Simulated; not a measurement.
# Simulated STM of Rh(511), part 2 of 2

What would an STM show on Rh(511) at several biases?

Plane-wave DFT, PBEsol, built-in PAW (the session's first sound run).

So far, work function, upper face (eV): step 2 (relaxation) 5.03; step 3 (band densities for the images) 5.04.

**5. The same run with other settings: efield.amplitude = -0.05 and efield.ramp_width = 0.04**

Another changed input: it repeats the earlier run that gave the images with efield.amplitude to -0.05 and efield.ramp_width from 0.06 to 0.04; its output block differs too.

input.yaml reads:

```yaml
crystal:
  lattice:
    - [2.68700577, -1.0e-09, 0.0]
    - [-1.3435028825, 6.9810457705, 0.0]
    - [0.0, 0.0, 24.3131034097]
  atoms:
    - { symbol: Rh, position: [0.555555555, 0.11111111, 0.3496057191] }
    - { symbol: Rh, position: [0.74074074, 0.48148148, 0.3796845752] }
    - { symbol: Rh, position: [0.925925925, 0.85185185, 0.4097634314] }
    - { symbol: Rh, position: [0.1128152803, 0.2250718844, 0.4360564158] }
    - { symbol: Rh, position: [0.2983659825, 0.5966166464, 0.4662169874] }
    - { symbol: Rh, position: [0.4831517688, 0.9658933124, 0.4975856288] }
    - { symbol: Rh, position: [0.6650202611, 0.3289179476, 0.5261221795] }
    - { symbol: Rh, position: [0.8509105974, 0.7012003683, 0.5550578686] }
    - { symbol: Rh, position: [0.0397294607, 0.0785792199, 0.5877823016] }
    - { symbol: Rh, position: [0.2247853394, 0.4483149329, 0.6122393683] }
    - { symbol: Rh, position: [0.4081435979, 0.8153812671, 0.6398452859] }
kpoints:
  mp_grid: { grid: [22, 10, 1] }
hamiltonian:
  xc: pbesol
scf:
  occupations: { method: fermi_dirac, width: 0.05 }
  convergence: { dr2_threshold: 1.0e-09 }
  n_extra_bands: 23
efield:
  axis: 3
  dipole_correction: true
  ramp_position: 0.97
  ramp_width: 0.04
  amplitude: -0.05
output:
  band_densities: [{ e_range: [-0.7, 0] }, { e_range: [0, 0.7] }]
  write_potential: true
  write_density: true
  volumetric_format: npy
```

Command:

```console
$ dft run input.yaml --threads 4 --pin off --max-ram 6144MiB --backend cpu --events-out ev --progress --plain --runs-dir out
```

Run time: 2.2 min. Hardware: 4 threads of Intel Xeon 6975P-C (Granite Rapids), shared host; peak memory 5.6 GiB.

Numbers from this step:

* energy at zero smearing: -69719.2314 eV
* dipole along the normal: -0.05856 e·Å
* decay constant at -0.7 V: 1.240 Å⁻¹
* decay constant at +0.7 V: 1.166 Å⁻¹

Tip height over the top atom over a1 and a2. Constant current at the density 1.844e-04 e/Å^3, sample bias -0.7 V.

Ten even steps from '0' (2.38 Å) to '9' (3.32 Å):
```
777778888888877777
888888888888888888
999999999999999999
999999999999999999
999999999999999999
999999999999999999
899999999999988888
888888888888888888
777777777777777777
666666666666666666
555555555555555555
444444444444444444
333343333333333333
333333333222222222
222222222222122222
111111111111111111
111111100000000001
000000000000000000
000000000000000000
000000000000000000
222222222222222222
333333333333333333
555555555555555555
666666666666666666
```
Columns: a1 from 0 to 0.944; rows upwards: a2 from 0 to 0.958.

Tip height over the top atom over a1 and a2. Constant current at the density 1.704e-04 e/Å^3, sample bias +0.7 V.

Ten even steps from '_' (2.38 Å) to '@' (3.33 Å):
```
######%%%%%%%%%%%%%%%%%%%%%%%%######
%%%%%%%%@@@@@@@@@@@@@@@@@@%%%%%%%%%%
@@@@@@@@@@@@@@@@@@@@@@@@@@@@@@@@@@@@
@@@@@@@@@@@@@@@@@@@@@@@@@@@@@@@@@@@@
@@@@@@@@@@@@@@@@@@@@@@@@@@@@@@@@@@@@
@@@@@@@@@@@@@@@@@@@@@@@@@@@@@@@@@@@@
%%%%%%%%@@@@@@@@@@%%%%%%%%%%%%%%%%%%
##%%%%%%%%%%%%%%%%%%%%%%############
########################************
++********************++++++++++++++
==++++++++++++++++++================
======================------------==
------------------------------------
::::::------::::::::::::::::::::::::
::::::::::::::::::::............::::
....................................
__........__________________________
____________________________________
____________________________________
____________________________________
........::::::::::::::::::::::::::..
------------==================------
++++++++++++++++++**++++++++++++++++
********######################******
```
Columns: a1 from 0 to 0.944; rows upwards: a2 from 0 to 0.958.

| quantity | this run | earlier run | difference |
| --- | --- | --- | --- |
| dipole along the normal (e·Å) | -0.05856 | -0.008463 | -0.050 |
| decay constant at -0.7 V (Å⁻¹) | 1.240 | 1.258 | -0.018 |
| corrugation at -0.7 V, setpoint from 3 Å (Å) | 0.9408 | 0.9347 | 0.0060 |
| decay constant at +0.7 V (Å⁻¹) | 1.166 | 1.185 | -0.019 |
| corrugation at +0.7 V, setpoint from 3 Å (Å) | 0.9653 | 0.9576 | 0.0077 |

The applied field differs between the two, so the dipoles differ in any case.

Besides the dipole, what moves beyond 0.01 in its unit (for the dipole 0.5 % and 5e-5 e·Å, for corrugations under 0.1 Å a tenth of their size): decay constant at +0.7 V (-0.0194 Å⁻¹) and decay constant at -0.7 V (-0.0183 Å⁻¹).

**6. Summary of results**

* work function: 5.04 eV
* filled states, sample bias -0.2 V, setpoint the mean density at 3 Å: corrugation 0.89 Å, highest over Rh
* filled states, sample bias -0.2 V, setpoint the mean density at 4.5 Å: corrugation 0.60 Å, highest over Rh
* filled states, sample bias -0.7 V, setpoint the mean density at 3 Å: corrugation 0.93 Å, highest over Rh
* filled states, sample bias -0.7 V, setpoint the mean density at 4.5 Å: corrugation 0.66 Å, highest over Rh
* filled states, sample bias -1.5 V, setpoint the mean density at 3 Å: corrugation 0.87 Å, highest over Rh
* filled states, sample bias -1.5 V, setpoint the mean density at 4.5 Å: corrugation 0.61 Å, highest over Rh
* empty states, sample bias +0.2 V, setpoint the mean density at 3 Å: corrugation 0.84 Å, highest over Rh
* empty states, sample bias +0.2 V, setpoint the mean density at 4.5 Å: corrugation 0.55 Å, highest over Rh
* empty states, sample bias +0.7 V, setpoint the mean density at 3 Å: corrugation 0.96 Å, highest over Rh
* empty states, sample bias +0.7 V, setpoint the mean density at 4.5 Å: corrugation 0.67 Å, highest over Rh
* empty states, sample bias +1.5 V, setpoint the mean density at 3 Å: corrugation 0.94 Å, highest over Rh
* empty states, sample bias +1.5 V, setpoint the mean density at 4.5 Å: corrugation 0.65 Å, highest over Rh

What this shows: The bright spots lie over Rh in the filled states and over Rh in the empty states, with corrugations from 0.55 to 0.96 Å. Between 3 and 5 Å the density falls as exp(−2κz) with κ from 1.10 to 1.27 Å⁻¹, so the current drops by a factor of 9.0 to 13 per ångström. On this stepped face the corrugation is mostly the profile of the step. The Tersoff-Hamann model takes an s-wave tip and leaves out forces between tip and sample. The in-plane cell was held at the value typed in, not relaxed. Spin-orbit coupling is left out, which matters for the bands of elements this heavy.

[Logs are printed without paths, hosts, clocks, repeated set-up lines and the standing remarks that a program may print on its own settings, such as how far it seeks lower states.]

[Hosts, paths, dates, database ids (printed as entryN), source tags and the programs' standing remarks are cut or masked in the printed files.]
